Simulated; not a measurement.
# Calculated records

Some values are withheld and marked by numbers in brackets.

(KBr)1(NaI)2 [001] superlattice, started as rocksalt type: phonons and vibrational spectra. It takes space group I4/mmm (No. 139, tetragonal). Conventional cell: a = 4.558 Å, b = 4.558 Å, c = 19.449 Å, α = 90.00°, β = 90.00°, γ = 90.00°. Nearest to Br lie 2 Na at 3.12 Å and 4 K at 3.22 Å. Nearest to I lie 5 Na at 3.23 to 3.24 Å and 1 K at 3.36 Å. Nearest to K lie 4 Br at 3.22 Å and 2 I at 3.36 Å. Nearest to Na lie 1 Br at 3.12 Å and 5 I at 3.23 to 3.24 Å. Farther neighbours and most contacts between anions are not listed. The calculation used DFT PBEsol, scalar-relativistic, plane waves, PAW, with cutoff 420 eV, 4×4×4 k-mesh, fixed occupations in one of its runs. The space group after relaxation (within 0.01 Å) is I4/mmm and the volume per atom is 33.7 Å³. The gap on the k-mesh is 3.60 eV, the highest optical mode at the zone centre (no LO-TO term) is 137 cm⁻¹ and the top of the zone-centre spectrum with the field is [1]. The lowest optical zone-centre mode is 33.9 cm⁻¹, the mean high-frequency dielectric constant is 3.17 and the mean static dielectric constant is 7.47. The largest Born charge (third of the trace) is -1.20 e and the imaginary modes at Γ (the only wavevector solved) are none. It took 3 runs, 14 min in all on 4 threads of Arm Neoverse V2, shared host (the runs of this entry). The structure was built from a prototype and need not be the compound's stable phase. The program's warnings: field response mesh resolution and symmetry narrowed by fft grid. With the field response the log warns that the k mesh is coarse for the force constants too, so the frequencies may not be converged. Spin-orbit coupling is left out, which can matter for the heavy elements here. The starting cell was built on a prototype and not taken from a measurement, so the phase need not exist. These are harmonic frequencies at zero temperature: anharmonic shifts, linewidths and thermal expansion are left out.

Fill in the bracketed values.

[1] top of the zone-centre spectrum with the field ((KBr)1(NaI)2 [001] superlattice, started as rocksalt type): 168 cm⁻¹. With the macroscopic field of the longitudinal modes the top of the zone-centre spectrum lies at 168 cm⁻¹, against 137 cm⁻¹ without it.

[Hosts, paths, dates, database ids (printed as entryN), source tags and the programs' standing remarks are cut or masked in the printed files.]
